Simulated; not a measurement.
# Simulated STM of Pb(111)-(2x2)-C, fcc site

Aim: Tersoff-Hamann images and vacuum spectra of Pb(111)-(2x2)-C, fcc site.

Main program and level: unnamed code; plane-wave DFT, PBE-D3(BJ), built-in PAW, in the first sound run; inputs show where later runs differ.

**1. The structure**

The cell holds 17 atoms: 16 Pb and 1 C. Cell: a = 7.000 Å, b = 7.000 Å, c = 26.594 Å, α = 90.0°, β = 90.0°, γ = 60.0°. Vacuum lies along c.

**2. Relaxation**

The structure is relaxed first, because levels and dipoles at a surface follow the positions of the outer atoms.

Contents of input.yaml:

```yaml
crystal:
  lattice:
    - [7.0003571337, 0.0, 0.0]
    - [3.5001785669, 6.0624871134, 0.0]
    - [0.0, 0.0, 26.5943306831]
  atoms:
    - { symbol: Pb, position: [0.0, 0.0, 0.3196169929] }
    - { symbol: Pb, position: [0.0, 0.5, 0.3196169929] }
    - { symbol: Pb, position: [0.5, 0.0, 0.3196169929] }
    - { symbol: Pb, position: [0.5, 0.5, 0.3196169929] }
    - { symbol: Pb, position: [0.16666667, 0.16666667, 0.4270791383] }
    - { symbol: Pb, position: [0.16666667, 0.66666667, 0.4270791383] }
    - { symbol: Pb, position: [0.66666667, 0.16666667, 0.4270791383] }
    - { symbol: Pb, position: [0.66666667, 0.66666667, 0.4270791383] }
    - { symbol: Pb, position: [0.33333333, 0.33333333, 0.5345412838] }
    - { symbol: Pb, position: [0.33333333, 0.83333333, 0.5345412838] }
    - { symbol: Pb, position: [0.83333333, 0.33333333, 0.5345412838] }
    - { symbol: Pb, position: [0.83333333, 0.83333333, 0.5345412838] }
    - { symbol: Pb, position: [0.0, 0.0, 0.6420034293] }
    - { symbol: Pb, position: [0.0, 0.5, 0.6420034293] }
    - { symbol: Pb, position: [0.5, 0.0, 0.6420034293] }
    - { symbol: Pb, position: [0.5, 0.5, 0.6420034293] }
    - { symbol: C, position: [0.1666666667, 0.1666666667, 0.6803830071] }
kpoints:
  mp_grid: { grid: [5, 5, 1] }
hamiltonian:
  xc: pbe
  dispersion: d3bj
scf:
  occupations: { method: fermi_dirac, width: 0.1 }
  convergence: { dr2_threshold: 1.0e-08 }
efield:
  axis: 3
  dipole_correction: true
  ramp_position: 0.97
  ramp_width: 0.06
relax:
  f_tol: 0.015
  max_steps: 90
  constraints: [{ sites: [0, 1, 2, 3, 4, 5, 6, 7] }]
output:
  write_potential: true
  write_density: true
  volumetric_format: npy
```

Launch:

```sh
dft run input.yaml --threads 4 --pin off --max-ram 12288MiB --backend cpu --events-out ev --progress --plain --runs-dir out
```

Numbers of over 12 decimals in the logs are rounded to 6 here.

Output:

```text
Engine: dft, aarch64-unknown-linux-gnu
Pseudopotentials: kind: paw
Pseudopotential: Pb, paw, valence charge 14, recommended cutoff 420 eV (normal), Pb.paw
Pseudopotential: C, paw, valence charge 4, recommended cutoff 420 eV (normal), C.paw
Functional definition: PBE
  parameter kappa = 0.804
  parameter beta = 0.066725
  exchange = pbe_x(kappa = kappa, mu = beta*pi^2/3)
  correlation = pbe_c(beta = beta)
Crystal: 17 atoms, lattice volume = 1128.652 Å³
Basis set: ecut = 420 eV, 22019 PW (Γ), exchange–correlation on 96×96×360 points (8 copies of the dense FFT grid, shifted against one another)
Bands: 137, of which v1, the nominal top of the filled ones, is band 114 counted from 1 (113 counted from 0)
Symmetry: 6 space group operations
Space group: P3m1 (ITA 156), of the structure as read, at distance tolerance 1.0e-4 Å
k-points: 5 of 25 (time reversal used)
Non-local potential: Pb, projectors of the file, l = 0: 2, l = 1: 2, l = 2: 2, l = 3: 2
Non-local potential: C, projectors of the file, l = 0: 2, l = 1: 2, l = 2: 1
PAW form: soft (Blöchl's): semilocal exchange-correlation on the pseudo side does not see the compensation charge
PAW one-centre angular grid: Pb, 590 points (default); XC on 64 Gauss nodes
PAW one-centre angular grid: C, 110 points (default); XC on 64 Gauss nodes
Initial density: superposition of atomic densities (neutral atoms: chi_scale 0, normalization atom), corrected by the library's trained network
Initial wavefunctions: pseudopotential atomic-orbital guess
Functional: x = pbe(κ = 0.804, μ = 0.219515), c = pbe(β = 0.066725)
SCF iter   1: F=—  HF=-190753.257495 eV  |F-HF|=—  |Δ(HF+E_count)|=         —  Δρ=1.95e-3  dr2=4.45e-1  ethr=1.77e-3  p=-0.172 e·Å  D=-2.76e-2 V/Å  ΔV_dip=0.73 eV  dr2_dipole=1.91e-1  V_vac-E_F(+/−)=4.53/3.79 eV  ⟨swp⟩=8.6  Hψ=2936  notcnv=0  defer=3
efield: sawtooth ramp at fractional position 0.9700 (set: `efield.ramp_position`, or a place that a band, a saddle search or an elastic batch's reference lends), width 0.0600; the density the first Hamiltonian is built on has a dipole p = -0.172 e·Å; the dipole correction subtracts the counter field D = -2.76e-2 V/Å, which shifts the + side's vacuum level by +0.73 eV against the − side's; the planar-averaged density in the ramp window peaks in size at 2.4e-5 e/Å³
preconditioner: auto → LDOS  [metal: Δε(μ)=0.047 eV  Ē_g=15.513 eV  σ=0.100 eV  W_gap=0.12  n_scr=178 (ndim 8)  ℏωp=16.7 eV  f_vac=0.520  D(μ)=10.30/eV (n_scr^D=52)  β→1.0]
SCF iter   2: F=—  HF=-190753.246643 eV  |F-HF|=—  |Δ(HF+E_count)|=   1.09e-2  Δρ=7.14e-4  dr2=1.00e-2  ethr=1.95e-4  p=-0.163 e·Å  D=-2.62e-2 V/Å  ΔV_dip=0.70 eV  dr2_dipole=8.71e-4  V_vac-E_F(+/−)=4.53/3.84 eV  ⟨swp⟩=2.4  Hψ=818  notcnv=0  defer=10
SCF iter   3: F=—  HF=-190753.247074 eV  |F-HF|=—  |Δ(HF+E_count)|=   4.30e-4  Δρ=5.57e-4  dr2=7.70e-3  ethr=4.40e-6  p=-0.159 e·Å  D=-2.54e-2 V/Å  ΔV_dip=0.68 eV  dr2_dipole=4.62e-4  V_vac-E_F(+/−)=4.53/3.86 eV  ⟨swp⟩=3.0  Hψ=1311  notcnv=0  defer=10
SCF iter   4: F=—  HF=-190753.245512 eV  |F-HF|=—  |Δ(HF+E_count)|=   1.56e-3  Δρ=8.81e-5  dr2=1.81e-4  ethr=3.38e-6  p=-0.158 e·Å  D=-2.53e-2 V/Å  ΔV_dip=0.67 eV  dr2_dipole=6.22e-6  V_vac-E_F(+/−)=4.53/3.86 eV  ⟨swp⟩=2.0  Hψ=1241  notcnv=0  defer=10
SCF iter   5: F=—  HF=-190753.245552 eV  |F-HF|=—  |Δ(HF+E_count)|=   4.00e-5  Δρ=2.34e-5  dr2=1.12e-5  ethr=7.95e-8  p=-0.157 e·Å  D=-2.51e-2 V/Å  ΔV_dip=0.67 eV  dr2_dipole=3.22e-11  V_vac-E_F(+/−)=4.53/3.86 eV  ⟨swp⟩=2.6  Hψ=1443  notcnv=0  defer=10
SCF iter   6: F=—  HF=-190753.245576 eV  |F-HF|=—  |Δ(HF+E_count)|=   2.43e-5  Δρ=6.73e-6  dr2=7.49e-7  ethr=4.91e-9  p=-0.157 e·Å  D=-2.51e-2 V/Å  ΔV_dip=0.67 eV  dr2_dipole=6.54e-10  V_vac-E_F(+/−)=4.53/3.87 eV  ⟨swp⟩=2.2  Hψ=1262  notcnv=0  defer=10
SCF iter   7: F=—  HF=-190753.245577 eV  |F-HF|=—  |Δ(HF+E_count)|=   3.42e-7  Δρ=2.07e-6  dr2=7.39e-8  ethr=3.28e-10  p=-0.156 e·Å  D=-2.51e-2 V/Å  ΔV_dip=0.67 eV  dr2_dipole=5.00e-9  V_vac-E_F(+/−)=4.53/3.87 eV  ⟨swp⟩=2.2  Hψ=1257  notcnv=0  defer=10
SCF iter   8: F=-190753.245577 eV  HF=-190753.245577 eV  |F-HF|=1.39e-8  |Δ(HF+E_count)|=   8.32e-8  Δρ=6.16e-7  dr2=6.13e-9  ethr=4.39e-12  p=-0.156 e·Å  D=-2.51e-2 V/Å  ΔV_dip=0.67 eV  dr2_dipole=3.28e-11  V_vac-E_F(+/−)=4.53/3.87 eV  ⟨swp⟩=10.8  Hψ=5140  notcnv=0
SCF 1 converged in 8 iterations: F = -190753.245577 eV  dr2 = 6.13e-9
  greatest PAW one-centre occupation: 0.979 electrons in one spin orbital (limit 2), on the Pb atom at site 14 (counted from 0), in its partial waves of l = 2
relax step   1: F+E_penalty+E_count = -190753.24557663 eV  Δ(F+E_penalty+E_count) = +0.000e0 eV  max|allowed force component| = 2.895e-1 eV/Å  Δτ_max = 0.0000 Å  (8 SCF iters, accepted)
Initial density: handed on by an earlier stage of this run
Initial wavefunctions: those handed on with the density
iter 1 solved again at ethr=1.95e-5 eV; its pass at ethr=3.10e-3 eV (dr2=4.44e-2 eV) is discarded
SCF iter   1: F=—  HF=-190753.313641 eV  |F-HF|=—  |Δ(HF+E_count)|=         —  Δρ=1.51e-3  dr2=4.31e-2  ethr=1.95e-5  p=-0.156 e·Å  D=-2.51e-2 V/Å  ΔV_dip=0.67 eV  dr2_dipole=7.72e-4  V_vac-E_F(+/−)=4.54/3.87 eV  ⟨swp⟩=2.0  Hψ=2534  notcnv=0  defer=8
efield: sawtooth ramp at fractional position 0.9700 (set: `efield.ramp_position`, or a place that a band, a saddle search or an elastic batch's reference lends), width 0.0600; the density the first Hamiltonian is built on has a dipole p = -0.156 e·Å; the dipole correction subtracts the counter field D = -2.51e-2 V/Å, which shifts the + side's vacuum level by +0.67 eV against the − side's; the planar-averaged density in the ramp window peaks in size at 4.3e-7 e/Å³
preconditioner: auto → LDOS  [metal: Δε(μ)=0.033 eV  Ē_g=15.496 eV  σ=0.100 eV  W_gap=0.08  n_scr=178 (ndim 8)  ℏωp=16.7 eV  f_vac=0.518  D(μ)=10.66/eV (n_scr^D=52)  β→1.0]
SCF iter   2: F=—  HF=-190753.308462 eV  |F-HF|=—  |Δ(HF+E_count)|=   5.18e-3  Δρ=1.07e-3  dr2=2.08e-2  ethr=1.89e-5  p=-0.161 e·Å  D=-2.58e-2 V/Å  ΔV_dip=0.69 eV  dr2_dipole=6.24e-5  V_vac-E_F(+/−)=4.56/3.87 eV  ⟨swp⟩=2.8  Hψ=1211  notcnv=0  defer=8
SCF iter   3: F=—  HF=-190753.304942 eV  |F-HF|=—  |Δ(HF+E_count)|=   3.52e-3  Δρ=2.60e-4  dr2=1.80e-3  ethr=9.10e-6  p=-0.157 e·Å  D=-2.52e-2 V/Å  ΔV_dip=0.67 eV  dr2_dipole=1.18e-4  V_vac-E_F(+/−)=4.54/3.87 eV  ⟨swp⟩=2.6  Hψ=1143  notcnv=0  defer=8
SCF iter   4: F=—  HF=-190753.304726 eV  |F-HF|=—  |Δ(HF+E_count)|=   2.17e-4  Δρ=7.23e-5  dr2=8.52e-5  ethr=7.89e-7  p=-0.159 e·Å  D=-2.54e-2 V/Å  ΔV_dip=0.68 eV  dr2_dipole=7.21e-6  V_vac-E_F(+/−)=4.54/3.87 eV  ⟨swp⟩=2.4  Hψ=1104  notcnv=0  defer=8
[...]
SCF iter   7: F=—  HF=-190753.313475 eV  |F-HF|=—  |Δ(HF+E_count)|=   5.96e-7  Δρ=2.10e-6  dr2=1.40e-7  ethr=3.05e-10  p=-0.167 e·Å  D=-2.67e-2 V/Å  ΔV_dip=0.71 eV  dr2_dipole=2.37e-9  V_vac-E_F(+/−)=4.59/3.88 eV  ⟨swp⟩=2.0  Hψ=1153  notcnv=0  defer=11
SCF iter   8: F=-190753.313475 eV  HF=-190753.313475 eV  |F-HF|=6.75e-9  |Δ(HF+E_count)|=   1.43e-7  Δρ=5.71e-7  dr2=8.10e-9  ethr=4.39e-12  p=-0.167 e·Å  D=-2.67e-2 V/Å  ΔV_dip=0.71 eV  dr2_dipole=1.13e-9  V_vac-E_F(+/−)=4.59/3.88 eV  ⟨swp⟩=8.6  Hψ=5333  notcnv=0
SCF 3 converged in 8 iterations: F = -190753.313475 eV  dr2 = 8.10e-9
relax step   3: F+E_penalty+E_count = -190753.31347505 eV  Δ(F+E_penalty+E_count) = -8.686e-3 eV  max|allowed force component| = 2.787e-2 eV/Å  Δτ_max = 0.0617 Å  (8 SCF iters, accepted)
SCF iter   1: F=—  HF=-190753.314083 eV  |F-HF|=—  |Δ(HF+E_count)|=         —  Δρ=1.66e-4  dr2=4.31e-4  ethr=1.28e-5  p=-0.167 e·Å  D=-2.67e-2 V/Å  ΔV_dip=0.71 eV  dr2_dipole=3.06e-7  V_vac-E_F(+/−)=4.59/3.88 eV  ⟨swp⟩=4.2  Hψ=1237  notcnv=0  defer=12
efield: sawtooth ramp at fractional position 0.9700 (set: `efield.ramp_position`, or a place that a band, a saddle search or an elastic batch's reference lends), width 0.0600; the density the first Hamiltonian is built on has a dipole p = -0.167 e·Å; the dipole correction subtracts the counter field D = -2.67e-2 V/Å, which shifts the + side's vacuum level by +0.71 eV against the − side's; the planar-averaged density in the ramp window peaks in size at 4.2e-7 e/Å³
preconditioner: auto → LDOS  [metal: Δε(μ)=0.091 eV  Ē_g=15.491 eV  σ=0.100 eV  W_gap=0.22  n_scr=178 (ndim 8)  ℏωp=16.7 eV  f_vac=0.517  D(μ)=10.57/eV (n_scr^D=52)  β→1.0]
SCF iter   2: F=—  HF=-190753.314038 eV  |F-HF|=—  |Δ(HF+E_count)|=   4.44e-5  Δρ=1.14e-4  dr2=3.00e-4  ethr=1.89e-7  p=-0.166 e·Å  D=-2.67e-2 V/Å  ΔV_dip=0.71 eV  dr2_dipole=2.08e-5  V_vac-E_F(+/−)=4.59/3.88 eV  ⟨swp⟩=2.8  Hψ=1329  notcnv=0  defer=12
SCF iter   3: F=—  HF=-190753.314017 eV  |F-HF|=—  |Δ(HF+E_count)|=   2.18e-5  Δρ=2.76e-5  dr2=2.56e-5  ethr=1.31e-7  p=-0.166 e·Å  D=-2.66e-2 V/Å  ΔV_dip=0.71 eV  dr2_dipole=5.37e-6  V_vac-E_F(+/−)=4.59/3.88 eV  ⟨swp⟩=2.2  Hψ=1092  notcnv=0  defer=12
SCF iter   4: F=—  HF=-190753.313970 eV  |F-HF|=—  |Δ(HF+E_count)|=   4.64e-5  Δρ=1.11e-5  dr2=2.35e-6  ethr=1.12e-8  p=-0.166 e·Å  D=-2.66e-2 V/Å  ΔV_dip=0.71 eV  dr2_dipole=1.16e-7  V_vac-E_F(+/−)=4.59/3.88 eV  ⟨swp⟩=2.0  Hψ=1114  notcnv=0  defer=12
SCF iter   5: F=—  HF=-190753.314038 eV  |F-HF|=—  |Δ(HF+E_count)|=   6.75e-5  Δρ=2.51e-6  dr2=2.43e-7  ethr=1.03e-9  p=-0.166 e·Å  D=-2.66e-2 V/Å  ΔV_dip=0.71 eV  dr2_dipole=8.45e-8  V_vac-E_F(+/−)=4.59/3.88 eV  ⟨swp⟩=2.0  Hψ=1148  notcnv=0  defer=12
SCF iter   6: F=-190753.314038 eV  HF=-190753.314038 eV  |F-HF|=2.50e-8  |Δ(HF+E_count)|=   2.37e-7  Δρ=5.25e-7  dr2=5.03e-9  ethr=4.39e-12  p=-0.166 e·Å  D=-2.66e-2 V/Å  ΔV_dip=0.71 eV  dr2_dipole=6.74e-10  V_vac-E_F(+/−)=4.59/3.88 eV  ⟨swp⟩=9.2  Hψ=5236  notcnv=0
SCF 4 converged in 6 iterations: F = -190753.314038 eV  dr2 = 5.03e-9
relax step   4: F+E_penalty+E_count = -190753.31403789 eV  Δ(F+E_penalty+E_count) = -5.628e-4 eV  max|allowed force component| = 3.638e-3 eV/Å  Δτ_max = 0.0135 Å  (6 SCF iters, accepted)
NSCF: frozen V_eff on 5 k-points
the band table was solved once a step of the walk had ended and its energy, with any forces and stress, was formed, with the checks that follow a solve (3195 applications of the Hamiltonian). They found nothing against the state; the energy, forces and stress were not computed again (output.eigenvalues in the input reference)
SCF converged after 6 iterations
Free energy (F): -190753.314038 eV
Harris-Foulkes:  -190753.314038 eV  (|F-HF|=2.50e-8)
Internal energy: -190752.973155 eV  (E = F + TS)
E sigma→0 (E₀):  -190753.143596 eV
Entropy (-TS):   -0.340883 eV (-20.052 meV/atom)
Fermi energy:    2.343906 eV
Dipole field:    D = -0.026632 V/Å  (p = -0.166109 e·Å, saw-weighted, corrected)
Work function:   Φ+ = 4.5859 eV   Φ− = 3.8776 eV
Levels:          The Fermi level and band energies are counted from a zero that moves with the ramp; work functions are not
--- Per-component energies (eV) ---
  E_band       = -2497.671352
  E_kinetic    = 4701.495721
  E_local      = -175783.662650  (includes V_loc(G=0)·N_el)
  E_nonlocal   = 5621.441261
  E_hartree    = 85250.815448
  E_xc         = -3573.944067
  E_vxc        = -2170.564490  (∫ρ·V_xc dr)
  E_paw        = -166589.919577  (= ΣΔE_a)
  E_vpaw       = -5365.667533  (= ΣTr[D̂ρ^β])
  E_aug_tail   = 0.000781  (compensation charges beyond the density's cutoff)
  E_efield     = 0.002212  (sawtooth field / dipole correction)
  E_vefield    = -2.348572  (∫n·V_field dr)
  E_ewald      = 59626.012126
  E_disp       = -5.214408  (pairwise vdW)
  E_smearing   = -0.340883  (= −TS)
  E_closure    = 0.000000  (closes the sum)
  Σ components = -190753.314038   (vs F -190753.314038, Δ=0.00e0)
--- Forces (eV/Å), atoms counted from 1 ---
  atom   1  Pb     0.04778810     0.02759047     0.14348368
  atom   2  Pb    -0.00000000    -0.05518095     0.14348368
  atom   3  Pb    -0.04778810     0.02759047     0.14348368
  atom   4  Pb     0.00000000     0.00000000     0.04927562
  atom   5  Pb     0.00000000     0.00000000    -0.25225598
  atom   6  Pb    -0.01322708     0.00763666    -0.07592454
  atom   7  Pb    -0.00000000    -0.01527332    -0.07592454
  atom   8  Pb     0.01322708     0.00763666    -0.07592454
  atom   9  Pb    -0.00173771    -0.00100327     0.00195768
  atom  10  Pb     0.00000000     0.00200653     0.00195768
  atom  11  Pb     0.00173771    -0.00100327     0.00195768
  atom  12  Pb     0.00000000     0.00000000    -0.00327429
  atom  13  Pb    -0.00139818    -0.00080724     0.00086839
  atom  14  Pb     0.00000000     0.00161448     0.00086839
  atom  15  Pb     0.00139818    -0.00080724     0.00086839
  atom  16  Pb     0.00000000     0.00000000    -0.00363849
  atom  17  C      0.00000000    -0.00000000    -0.00124431
  max |Σ_I F_I| component: 1.82e-5 eV/Å
--- Band table (eV; the first three rows and the last of 5) ---
  k-point 0: bands = [... 110 lower, 1.6190, 1.9470, 1.9470, 3.1956, 3.3192, 3.4582, 3.4582, 3.7925, ... 19 higher]
  k-point 1: bands = [... 110 lower, 1.3996, 1.8580, 2.0697, 2.4287, 2.9553, 3.1220, 3.6663, 3.7595, ... 19 higher]
  k-point 2: bands = [... 110 lower, 1.7796, 1.9599, 2.1510, 2.1874, 2.3384, 2.9171, 2.9605, 3.0863, ... 19 higher]
  k-point 4: bands = [... 110 lower, 2.0040, 2.0350, 2.1549, 2.2750, 2.4621, 2.5750, 2.7441, 2.9653, ... 19 higher]
--- Relaxed structure (4 steps of the walk, 4 accepted, 0 SCFs on fresh bases) ---
  F+E_penalty+E_count = -190753.31403789 eV   max|allowed force component| = 3.638e-3 eV/Å
  atoms:
    - { symbol: Pb, position: [-1.7959490104491818e-17, -1.795949010449182e-17, 0.3196169929] }
    - { symbol: Pb, position: [-5.551115123125783e-17, 0.5, 0.3196169929] }
    - { symbol: Pb, position: [0.5, -1.7959490104491818e-17, 0.3196169929] }
    - { symbol: Pb, position: [0.5, 0.500000, 0.3196169929] }
    - { symbol: Pb, position: [0.166667, 0.166667, 0.4270791383] }
    - { symbol: Pb, position: [0.166667, 0.666667, 0.4270791383] }
    - { symbol: Pb, position: [0.666667, 0.166667, 0.4270791383] }
    - { symbol: Pb, position: [0.666667, 0.666667, 0.4270791383] }
    - { symbol: Pb, position: [0.335203, 0.335203, 0.536361] }
    - { symbol: Pb, position: [0.335203, 0.829594, 0.536361] }
    - { symbol: Pb, position: [0.829594, 0.335203, 0.536361] }
    - { symbol: Pb, position: [0.833333, 0.833333, 0.532351] }
    - { symbol: Pb, position: [0.000178692, 0.000178692, 0.647570] }
    - { symbol: Pb, position: [0.000178692, 0.499643, 0.647570] }
    - { symbol: Pb, position: [0.499643, 0.000178692, 0.647570] }
    - { symbol: Pb, position: [0.5, 0.500000, 0.638514] }
    - { symbol: C, position: [0.166667, 0.166667, 0.686376] }
```

Run time: 1.7 min. Hardware: 4 threads of Arm Neoverse V1, shared host; peak memory 3.1 GiB; 6.8 min of CPU time.

Relaxation path:

```csv
step,energy less that of the first step (eV),largest force component (eV/Å)
1,0.0000,0.2895
2,-0.0592,0.1584
3,-0.0679,0.0279
4,-0.0685,0.0036
```

Forces are held to the 6 operations that the run works with; a distortion that breaks them can't arise in this run.

The atoms that moved most (Å):

```csv
atom,dx,dy,dz,length
C17,0.000,0.000,0.159,0.159
Pb14,0.000,-0.002,0.148,0.148
Pb15,-0.002,0.001,0.148,0.148
Pb13,0.002,0.001,0.148,0.148
Pb16,0.000,0.000,-0.093,0.093
Pb12,0.000,0.000,-0.058,0.058
Pb9,0.020,0.011,0.048,0.053
Pb10,0.000,-0.023,0.048,0.053
```

The relaxed structure:

```cif
data_structure
_symmetry_space_group_name_H-M 'P 1'
_symmetry_Int_Tables_number 1
_cell_length_a 7.0004
_cell_length_b 7.0004
_cell_length_c 26.5943
_cell_angle_alpha 90.000
_cell_angle_beta 90.000
_cell_angle_gamma 60.000
_cell_volume 1128.65
loop_
_atom_site_label
_atom_site_type_symbol
_atom_site_fract_x
_atom_site_fract_y
_atom_site_fract_z
_atom_site_occupancy
Pb1 Pb 0.00000 0.00000 0.31962 1
Pb2 Pb 0.00000 0.50000 0.31962 1
Pb3 Pb 0.50000 0.00000 0.31962 1
Pb4 Pb 0.50000 0.50000 0.31962 1
Pb5 Pb 0.16667 0.16667 0.42708 1
Pb6 Pb 0.16667 0.66667 0.42708 1
Pb7 Pb 0.66667 0.16667 0.42708 1
Pb8 Pb 0.66667 0.66667 0.42708 1
Pb9 Pb 0.33520 0.33520 0.53636 1
Pb10 Pb 0.33520 0.82959 0.53636 1
Pb11 Pb 0.82959 0.33520 0.53636 1
Pb12 Pb 0.83333 0.83333 0.53235 1
Pb13 Pb 0.00018 0.00018 0.64757 1
Pb14 Pb 0.00018 0.49964 0.64757 1
Pb15 Pb 0.49964 0.00018 0.64757 1
Pb16 Pb 0.50000 0.50000 0.63851 1
C17 C 0.16667 0.16667 0.68638 1
```

Numbers from this step:

- energy at zero smearing: -190753.1436 eV
- work function, upper face: 4.586 eV
- work function, lower face: 3.878 eV
- dipole along the normal: -0.1661 e·Å
- step between the vacuum levels: 0.7082 eV

The relaxation took 4 steps and lowered the energy by 0.068 eV; the largest force on the free atoms ends at 0.0036 eV/Å.

The work function of the upper face is 4.59 eV.

[end of part 1 of 3]

[Logs are printed without paths, hosts, clocks, repeated set-up lines and the standing remarks that a program may print on its own settings, such as how far it seeks lower states.]

[Hosts, paths, dates, database ids (printed as entryN), source tags and the programs' standing remarks are cut or masked in the printed files.]
